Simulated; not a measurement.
# Stanene monolayer in a perpendicular field

Aim: how the stanene monolayer screens a field along its normal, and what the field does to its bands. A positive field points along +c.

Program: an electronic-structure code. Level of theory: plane-wave DFT, r2SCAN-D4, built-in PAW, in the first sound run; inputs show where later runs differ. Results are calculated unless marked as measured.

## (1) Set-up

The cell holds 2 atoms: 2 Sn. Its edges and angles: a = 4.670 Å, b = 4.670 Å, c = 18.850 Å, α = 90.0°, β = 90.0°, γ = 120.0°. Vacuum lies along c.

Coordinates:

```cif
data_structure
_symmetry_space_group_name_H-M 'P 1'
_symmetry_Int_Tables_number 1
_cell_length_a 4.6700
_cell_length_b 4.6700
_cell_length_c 18.8500
_cell_angle_alpha 90.000
_cell_angle_beta 90.000
_cell_angle_gamma 120.000
_cell_volume 356.02
loop_
_atom_site_label
_atom_site_type_symbol
_atom_site_fract_x
_atom_site_fract_y
_atom_site_fract_z
_atom_site_occupancy
Sn1 Sn 0.66667 0.33333 0.47745 1
Sn2 Sn 0.33333 0.66667 0.52255 1
```

## (2) Relaxing the slab

The starting cell is a guess, so the in-plane lattice and the atoms are relaxed first, with the slab cut off from its images along the normal. The program lengthens the vector along the normal by itself, so c and the volume that it reports differ from the typed ones.

Contents of input.yaml:

```yaml
crystal:
  lattice:
    - [4.67, 0.0, 0.0]
    - [-2.335, 4.0443386357, 0.0]
    - [0.0, 0.0, 18.85]
  atoms:
    - { symbol: Sn, position: [0.6666666667, 0.3333333333, 0.4774535809] }
    - { symbol: Sn, position: [0.3333333333, 0.6666666667, 0.5225464191] }
  periodic: [true, true, false]
kpoints:
  mp_grid: { grid: [12, 12, 1] }
hamiltonian:
  xc: r2scan
  dispersion: d4
scf:
  occupations: { method: fermi_dirac, width: 0.05 }
  convergence: { dr2_threshold: 1.0e-09 }
relax:
  f_tol: 0.004
  max_steps: 90
  cell: {}
output:
  write_potential: true
  write_density: true
  volumetric_format: npy
```

Started as:

```console
> dft run input.yaml --threads 4 --pin off --max-ram 6144MiB --backend cpu --events-out ev --progress --plain --runs-dir out
```

Numbers of over 12 decimals in the logs are rounded to 6 here.

Output:

```text
Warning: crystal.periodic: the lattice vector that does not repeat stood 0.000° off the slab's normal, 18.850 Å along it as the deck builds it. The run solves the slab on a vector along the normal, 25.500 Å long, with every atom where it was (on the deck's vector they left 18.00 Å outside them, and the widest stretch free of ions among them is 0.85 Å). A fractional position that the run reports is one of the run's ce [...]
Warning: relax.cell: scf.convergence.dr2_threshold = 1e-9 eV is looser than the 1.69891057356e-10 eV advised for a relaxation that steers and ends on the stress (1e-10 eV for each atom of the cell: 2, times the square of relax.cell.stress_2d_tol = 0.05 N/m over 10.9 Å (the atoms' height at the walk's start and 5 Å past either face), 4.608e-2 GPa, over a crystal's default 0.05). What an SCF threshold leaves in a stress goes as its square root, and in the free energy as the threshold itself, and one threshold admits the most on a small cell: [figures from the program's tests cut] Set scf.convergence.dr2_threshold to 1.69891057356e-10 eV or tighter. [rest of the remark cut]
crystal.periodic: the lattice vector that does not repeat stood 0.000° off the slab's normal, 18.850 Å along it as the deck builds it. The run solves the slab on a vector along the normal, 25.500 Å long, with every atom where it was (on the deck's vector they left 18.00 Å outside them, and the widest stretch free of ions among them is 0.85 Å). A fractional position that the run reports is one of the run's cell, which [...]
Engine: dft, aarch64-unknown-linux-gnu
Pseudopotentials: kind: paw
Pseudopotential: Sn, paw, valence charge 14, recommended cutoff 500 eV (meta_gga), Sn.paw
Functional definition: r2SCAN
  parameter k0 = 0.174
  parameter k1 = 0.065
  parameter a1 = 4.9479
  exchange = r2scan_x(k0 = k0, k1 = k1, a1 = a1)
  correlation = r2scan_c
Crystal: 2 atoms, lattice volume = 481.620 Å³
Basis set: ecut = 500 eV, 12327 PW (Γ), exchange–correlation on 144×144×768 points (64 copies of the dense FFT grid, shifted against one another)
Bands: 18, of which v1, the nominal top of the filled ones, is band 14 counted from 1 (13 counted from 0)
Symmetry: 12 space group operations
Space group: P-3m1 (ITA 164), of the structure as read, at distance tolerance 7.8e-5 Å
k-points: 19 of 144
Non-local potential: Sn, projectors of the file, l = 0: 2, l = 1: 2, l = 2: 2, l = 3: 2
PAW form: soft (Blöchl's): semilocal exchange-correlation on the pseudo side does not see the compensation charge
PAW frozen core: Sn, regenerated for the run's functional (the file was generated under x = pbe(κ = 0.804, μ = 0.219515), c = pbe(β = 0.066725))
PAW one-centre angular grid: Sn, 590 points (default); XC on 249 of its mesh's 2787 points in the sphere
Initial density: superposition of atomic densities (neutral atoms: chi_scale 0, normalization atom), corrected by the library's trained network
Initial wavefunctions: pseudopotential atomic-orbital guess
Functional: x = r2scan, c = r2scan; τ floored in thin density (d = 2e-4 eV/Å³)
SCF iter   1: F=—  HF=-12076.305100 eV  |F-HF|=—  |Δ(HF+E_count)|=         —  Δρ=1.68e-3  dr2=9.75e-3  dr2_τ=3.65e-3  ethr=1.77e-3  ⟨swp⟩=10.7  Hψ=2509  notcnv=0
preconditioner: auto → LDOS  [insulator: Δε(μ)=0.411 eV  Ē_g=7.453 eV  σ=0.050 eV  W_gap=0.50  n_scr=42 (ndim 8)  ℏωp=4.8 eV  f_vac=0.788  D(μ)=0.28/eV (n_scr^D=2)  ε∞_Penn≈1.4  β→1.0]
SCF iter   2: F=—  HF=-12076.314504 eV  |F-HF|=—  |Δ(HF+E_count)|=   9.40e-3  Δρ=5.90e-4  dr2=2.77e-3  dr2_τ=3.78e-5  ethr=3.48e-5  ⟨swp⟩=4.6  Hψ=1223  notcnv=0
SCF iter   3: F=—  HF=-12076.313378 eV  |F-HF|=—  |Δ(HF+E_count)|=   1.13e-3  Δρ=2.49e-4  dr2=2.92e-4  dr2_τ=1.04e-5  ethr=9.89e-6  ⟨swp⟩=2.2  Hψ=691  notcnv=0
SCF iter   4: F=—  HF=-12076.313276 eV  |F-HF|=—  |Δ(HF+E_count)|=   1.03e-4  Δρ=4.09e-5  dr2=6.12e-6  dr2_τ=3.58e-7  ethr=1.04e-6  ⟨swp⟩=2.7  Hψ=680  notcnv=0
SCF iter   5: F=—  HF=-12076.313274 eV  |F-HF|=—  |Δ(HF+E_count)|=   1.82e-6  Δρ=1.06e-5  dr2=9.13e-7  dr2_τ=3.38e-8  ethr=2.19e-8  ⟨swp⟩=3.8  Hψ=867  notcnv=0
SCF iter   6: F=—  HF=-12076.313280 eV  |F-HF|=—  |Δ(HF+E_count)|=   6.09e-6  Δρ=1.95e-6  dr2=2.44e-8  dr2_τ=4.36e-10  ethr=3.26e-9  ⟨swp⟩=2.1  Hψ=614  notcnv=0
SCF iter   7: F=-12076.313280 eV  HF=-12076.313280 eV  |F-HF|=1.47e-9  |Δ(HF+E_count)|=   1.81e-8  Δρ=3.30e-7  dr2=5.60e-10  dr2_τ=1.23e-11  ethr=3.57e-12  ⟨swp⟩=10.8  Hψ=3309  notcnv=0
SCF 1 converged in 7 iterations: F = -12076.313280 eV  dr2 = 5.60e-10
  greatest PAW one-centre occupation: 0.990 electrons in one spin orbital (limit 2), on the Sn atom at site 1 (counted from 0), in its partial waves of l = 2
relax step   1: F+E_penalty+E_count = -12076.31327988 eV  Δ(F+E_penalty+E_count) = +0.000e0 eV  max|allowed force component| = 1.660e-1 eV/Å  Δτ_max = 0.0000 Å  P = -0.702 N/m  Ω = 481.620 Å³  fix = [c, alpha, beta]  reactions: c -0.000 N/m  (7 SCF iters, accepted)
Crystal: 2 atoms, lattice volume = 475.101 Å³
Basis set: ecut = 500 eV, 12171 PW (Γ), exchange–correlation on 144×144×768 points (64 copies of the dense FFT grid, shifted against one another)
Initial density: handed on by an earlier stage of this run
Initial wavefunctions: those handed on with the density
iter 1 solved again at ethr=1.11e-5 eV; its pass at ethr=3.10e-3 eV (dr2=3.10e-3 eV) is discarded
SCF iter   1: F=—  HF=-12076.246467 eV  |F-HF|=—  |Δ(HF+E_count)|=         —  Δρ=8.93e-4  dr2=3.15e-3  dr2_τ=5.18e-2  ethr=1.11e-5  ⟨swp⟩=3.1  Hψ=2807  notcnv=0
preconditioner: auto → LDOS  [insulator: Δε(μ)=0.443 eV  Ē_g=7.611 eV  σ=0.050 eV  W_gap=0.51  n_scr=42 (ndim 8)  ℏωp=4.8 eV  f_vac=0.791  D(μ)=0.29/eV (n_scr^D=2)  ε∞_Penn≈1.4  β→1.0]
SCF iter   2: F=—  HF=-12076.322367 eV  |F-HF|=—  |Δ(HF+E_count)|=   7.59e-2  Δρ=8.66e-4  dr2=5.50e-3  dr2_τ=1.32e-4  ethr=1.11e-5  ⟨swp⟩=3.5  Hψ=891  notcnv=0
SCF iter   3: F=—  HF=-12076.320556 eV  |F-HF|=—  |Δ(HF+E_count)|=   1.81e-3  Δρ=2.87e-4  dr2=4.95e-4  dr2_τ=1.52e-6  ethr=1.11e-5  ⟨swp⟩=2.2  Hψ=654  notcnv=0
SCF iter   4: F=—  HF=-12076.320531 eV  |F-HF|=—  |Δ(HF+E_count)|=   2.49e-5  Δρ=1.02e-4  dr2=4.71e-5  dr2_τ=7.86e-7  ethr=1.77e-6  ⟨swp⟩=2.9  Hψ=717  notcnv=0
SCF iter   5: F=—  HF=-12076.320534 eV  |F-HF|=—  |Δ(HF+E_count)|=   3.48e-6  Δρ=2.38e-5  dr2=2.68e-6  dr2_τ=2.25e-8  ethr=1.68e-7  ⟨swp⟩=2.9  Hψ=603  notcnv=0
SCF iter   6: F=—  HF=-12076.320541 eV  |F-HF|=—  |Δ(HF+E_count)|=   6.63e-6  Δρ=2.80e-6  dr2=3.60e-8  dr2_τ=7.14e-10  ethr=9.57e-9  ⟨swp⟩=2.8  Hψ=688  notcnv=0
SCF iter   7: F=—  HF=-12076.320541 eV  |F-HF|=—  |Δ(HF+E_count)|=   2.00e-9  Δρ=6.81e-7  dr2=2.22e-9  dr2_τ=4.70e-11  ethr=1.29e-10  ⟨swp⟩=3.0  Hψ=806  notcnv=0
SCF iter   8: F=-12076.320541 eV  HF=-12076.320541 eV  |F-HF|=2.87e-10  |Δ(HF+E_count)|=   3.19e-9  Δρ=1.19e-7  dr2=1.04e-10  dr2_τ=1.20e-12  ethr=3.57e-12  ⟨swp⟩=11.5  Hψ=2495  notcnv=0
SCF 2 converged in 8 iterations: F = -12076.320541 eV  dr2 = 1.04e-10
relax step   2: F+E_penalty+E_count = -12076.32054084 eV  Δ(F+E_penalty+E_count) = -7.261e-3 eV  max|allowed force component| = 1.512e-1 eV/Å  Δτ_max = 0.0486 Å  P = -0.145 N/m  Ω = 475.101 Å³  energy of the carried Pulay correction = +1.696e-5 eV  fix = [c, alpha, beta]  reactions: c -0.000 N/m  (8 SCF iters, accepted)
Crystal: 2 atoms, lattice volume = 472.235 Å³
Basis set: ecut = 500 eV, 12135 PW (Γ), exchange–correlation on 144×144×768 points (64 copies of the dense FFT grid, shifted against one another)
iter 1 solved again at ethr=5.45e-6 eV; its pass at ethr=3.10e-3 eV (dr2=1.53e-3 eV) is discarded
SCF iter   1: F=—  HF=-12076.308421 eV  |F-HF|=—  |Δ(HF+E_count)|=         —  Δρ=4.89e-4  dr2=1.40e-3  dr2_τ=1.42e-2  ethr=5.45e-6  ⟨swp⟩=3.1  Hψ=2651  notcnv=0
preconditioner: auto → LDOS  [metal: Δε(μ)=0.430 eV  Ē_g=7.637 eV  σ=0.050 eV  W_gap=0.50  n_scr=42 (ndim 8)  ℏωp=4.8 eV  f_vac=0.789  D(μ)=0.28/eV (n_scr^D=2)  β→1.0]
SCF iter   2: F=—  HF=-12076.326395 eV  |F-HF|=—  |Δ(HF+E_count)|=   1.80e-2  Δρ=4.02e-4  dr2=1.14e-3  dr2_τ=2.06e-5  ethr=4.98e-6  ⟨swp⟩=3.6  Hψ=830  notcnv=0
SCF iter   3: F=—  HF=-12076.326071 eV  |F-HF|=—  |Δ(HF+E_count)|=   3.24e-4  Δρ=1.30e-4  dr2=6.60e-5  dr2_τ=1.35e-6  ethr=4.09e-6  ⟨swp⟩=2.0  Hψ=629  notcnv=0
SCF iter   4: F=—  HF=-12076.326088 eV  |F-HF|=—  |Δ(HF+E_count)|=   1.68e-5  Δρ=4.27e-5  dr2=1.25e-5  dr2_τ=6.71e-7  ethr=2.36e-7  ⟨swp⟩=3.0  Hψ=748  notcnv=0
SCF iter   5: F=—  HF=-12076.326082 eV  |F-HF|=—  |Δ(HF+E_count)|=   5.81e-6  Δρ=1.20e-5  dr2=8.07e-7  dr2_τ=6.89e-9  ethr=4.45e-8  ⟨swp⟩=2.2  Hψ=622  notcnv=0
SCF iter   6: F=—  HF=-12076.326087 eV  |F-HF|=—  |Δ(HF+E_count)|=   4.96e-6  Δρ=2.03e-6  dr2=1.97e-8  dr2_τ=3.20e-10  ethr=2.88e-9  ⟨swp⟩=2.9  Hψ=729  notcnv=0
SCF iter   7: F=—  HF=-12076.326087 eV  |F-HF|=—  |Δ(HF+E_count)|=   1.68e-9  Δρ=9.54e-7  dr2=7.22e-9  dr2_τ=2.29e-11  ethr=7.03e-11  ⟨swp⟩=3.0  Hψ=763  notcnv=0
SCF iter   8: F=-12076.326087 eV  HF=-12076.326087 eV  |F-HF|=4.37e-11  |Δ(HF+E_count)|=  4.22e-10  Δρ=1.08e-7  dr2=4.48e-11  dr2_τ=5.36e-13  ethr=3.57e-12  ⟨swp⟩=10.0  Hψ=2833  notcnv=0
SCF 3 converged in 8 iterations: F = -12076.326087 eV  dr2 = 4.48e-11
relax step   3: F+E_penalty+E_count = -12076.32608698 eV  Δ(F+E_penalty+E_count) = -5.546e-3 eV  max|allowed force component| = 2.642e-2 eV/Å  Δτ_max = 0.0257 Å  P = -0.115 N/m  Ω = 472.235 Å³  energy of the carried Pulay correction = +2.450e-5 eV  fix = [c, alpha, beta]  reactions: c -0.000 N/m  (8 SCF iters, accepted)
[...]
relax step   4: F+E_penalty+E_count = -12076.32668110 eV  Δ(F+E_penalty+E_count) = -5.941e-4 eV  max|allowed force component| = 3.416e-3 eV/Å  Δτ_max = 0.0079 Å  P = -0.014 N/m  Ω = 469.677 Å³  energy of the carried Pulay correction = +3.126e-5 eV  fix = [c, alpha, beta]  reactions: c -0.000 N/m  (8 SCF iters, accepted)
Initial wavefunctions: pseudopotential atomic-orbital guess (no wavefunctions were taken with the density)
iter 1 solved again at ethr=1.21e-8 eV; its pass at ethr=3.10e-3 eV (dr2=3.39e-6 eV) is discarded
SCF iter   1: F=—  HF=-12076.326647 eV  |F-HF|=—  |Δ(HF+E_count)|=         —  Δρ=1.94e-6  dr2=2.44e-9  dr2_τ=1.53e-8  ethr=1.21e-8  ⟨swp⟩=7.2  Hψ=4403  notcnv=0
preconditioner: auto → LDOS  [insulator: Δε(μ)=0.428 eV  Ē_g=7.598 eV  σ=0.050 eV  W_gap=0.50  n_scr=42 (ndim 8)  ℏωp=4.8 eV  f_vac=0.789  D(μ)=0.28/eV (n_scr^D=2)  ε∞_Penn≈1.4  β→1.0]
SCF iter   2: F=—  HF=-12076.326654 eV  |F-HF|=—  |Δ(HF+E_count)|=   6.88e-6  Δρ=6.55e-7  dr2=1.18e-9  dr2_τ=4.74e-11  ethr=8.71e-12  ⟨swp⟩=4.7  Hψ=1030  notcnv=0
SCF iter   3: F=-12076.326654 eV  HF=-12076.326654 eV  |F-HF|=4.00e-11  |Δ(HF+E_count)|=  4.07e-10  Δρ=1.24e-7  dr2=6.75e-11  dr2_τ=2.30e-12  ethr=3.57e-12  ⟨swp⟩=17.3  Hψ=2990  notcnv=0
SCF 5 converged in 3 iterations: F = -12076.326654 eV  dr2 = 6.75e-11
relax step   5: F+E_penalty+E_count = -12076.32665434 eV  Δ(F+E_penalty+E_count) = +2.676e-5 eV  max|allowed force component| = 3.405e-3 eV/Å  Δτ_max = 0.0000 Å  P = -0.014 N/m  Ω = 469.677 Å³  fix = [c, alpha, beta]  reactions: c -0.000 N/m  stress off target by 1.41e-2 N/m on what of the cell is left free  SCF on the basis re-selected at this cell (its energy is not comparable with the rows above)  (3 SCF iters)
basis re-selected at this cell: Δ(F+E_penalty+E_count) = +2.676e-5 eV, ΔP = -0.000 N/m vs the last step (what re-selecting the basis moved, of the pressure what is left beyond the Pulay correction that the steps carried, after the strain that the cell walked since its last selection, with what the two solves' SCF thresholds leave and, on support functions, any second-order correction that the steps lacked; it is no m [...]
WARN: The output density's exchange-correlation potential varies sharply where the density is thin. Do not read a vacuum level from v_tot or v_xc, or from such a field of the output density. On a cell that repeats whose density bears no net charge and no dipole along the vacuum's axis use v_es (v_loc + v_h of the components); under efield.dipole_correction with no amplitude use v_es + v_field, which holds any externa [...]
SCF converged after 3 iterations
Free energy (F): -12076.326654 eV
Harris-Foulkes:  -12076.326654 eV  (|F-HF|=4.00e-11)
Internal energy: -12076.324675 eV  (E = F + TS)
E sigma→0 (E₀):  -12076.325665 eV
Entropy (-TS):   -0.001979 eV (-0.989 meV/atom)
Fermi energy:    -4.411501 eV
--- Per-component energies (eV) ---
  E_band       = -595.801095
  E_kinetic    = 371.675981
  E_local      = -23733.942913  (includes V_loc(G=0)·N_el)
  E_nonlocal   = -65.451019
  E_hartree    = 11877.124629
  E_xc         = -747.324795
  E_vxc        = -206.888131  (∫ρ·V_xc dr)
  E_paw        = -8319.376236  (= ΣΔE_a)
  E_vpaw       = -729.237439  (= ΣTr[D̂ρ^β])
  E_aug_tail   = -0.000001  (compensation charges beyond the density's cutoff)
  E_vtau       = 13.793998  (kinetic-family band-sum trace: ∫τ·v_τ [+ j·A + Jᵃ·Aᵃ] dr)
  E_ewald      = 8539.601772
  E_disp       = -0.102734  (pairwise vdW)
  E_core_change = 1.470640  (= ΣΔE_core)
  E_smearing   = -0.001979  (= −TS)
  E_closure    = -0.000000  (closes the sum)
  Σ components = -12076.326654   (vs F -12076.326654, Δ=0.00e0)
--- Forces (eV/Å), atoms counted from 1 ---
  atom   1  Sn    -0.00000000     0.00000000     0.00340497
  atom   2  Sn     0.00000000     0.00000000    -0.00340497
  max |Σ_I F_I| component: 3.47e-18 eV/Å
--- 2D stress c σ (N/m, compression-positive) ---
       -0.014069      -0.000000      -0.000000
       -0.000000      -0.014069       0.000000
       -0.000000       0.000000      -0.000000
  P = ½ c Tr σ = -0.0141 N/m
--- Band table (eV; the first three rows and the last of 19) ---
  k-point 0: bands = [... 10 lower, -14.2676, -7.5847, -4.7239, -4.7239, -3.8142, -2.0707, -0.9033, -0.9033]
  k-point 1: bands = [... 10 lower, -14.2025, -7.6583, -5.4201, -4.8624, -3.0898, -2.0739, -0.9631, -0.6626]
  k-point 2: bands = [... 10 lower, -14.0087, -8.0322, -6.0463, -5.1834, -2.5468, -2.1068, -0.6899, -0.0551]
  k-point 18: bands = [... 10 lower, -11.6650, -11.6650, -7.4542, -4.4117, -4.4117, -0.3171, 1.0702, 1.0702]
  the weakly bound empty levels are not read free of the cell's end (no_gap_told)
--- Relaxed structure (4 steps of the walk, 4 accepted, 1 SCFs on fresh bases) ---
  F+E_penalty+E_count = -12076.32665434 eV   max|allowed force component| = 3.405e-3 eV/Å   (the final SCF, on the basis selected at the relaxed cell)
  cell:  # Å, volume = 469.6770 Å³
    - [4.611734, 0.0, 0]
    - [-2.305867, 3.993879, 0]
    - [0, 0, 25.500000]
  atoms:
    - { symbol: Sn, position: [0.666667, 0.333333, 0.353527] }
    - { symbol: Sn, position: [0.333333, 0.666667, 0.385689] }
```

Wall time 67 s (4 threads of Arm Neoverse N1, shared host); peak memory 1.8 GiB.

Step by step:

```csv
step,energy less that of the first step (eV),largest force component (eV/Å),volume (Å³)
1,0.0000,0.1660,481.62
2,-0.0073,0.1512,475.10
3,-0.0128,0.0264,472.23
4,-0.0134,0.0034,469.68
5*,-0.0134,0.0034,469.68
```

Relaxation steps marked * repeat the geometry before them on a plane-wave basis chosen anew for their cell, so energy and pressure can jump there.

The run keeps the 12 symmetry operations that it works with, so distortions that break them were not tested.

```csv
cell as run,before,after,change
a (Å),4.670,4.612,-1.2 %
b (Å),4.670,4.612,-1.2 %
```

The atoms that moved most (Å, along periodic axes as changes of fractional coordinates times the final cell, across vacuum about the mean position):

```csv
atom,dx,dy,dz,length
Sn1,0.000,0.000,0.015,0.015
Sn2,0.000,0.000,-0.015,0.015
```

The relaxed structure:

```xyz
2
Lattice="4.6117 0.0000 0.0000 -2.3059 3.9939 0.0000 0.0000 0.0000 25.5000" Properties=species:S:1:pos:R:3
Sn    2.3059    1.3313    9.0149
Sn    0.0000    2.6626    9.8351
```

Numbers from this step:

```yaml
energy_at_zero_smearing: -12076.3257 eV
```

The lattice constant a goes from 4.670 to 4.612 Å.

(Part 1 of 3 ends here.)

[Logs are printed without paths, hosts, clocks, repeated set-up lines and the standing remarks that a program may print on its own settings, such as how far it seeks lower states.]

[Hosts, paths, dates, database ids (printed as entryN), source tags and the programs' standing remarks are cut or masked in the printed files.]

[Maps of the electrostatic potential energy from the program leave out the sawtooth potential of an applied field or a dipole correction, so their vacuum need not be flat; planar profiles and work functions include it.]
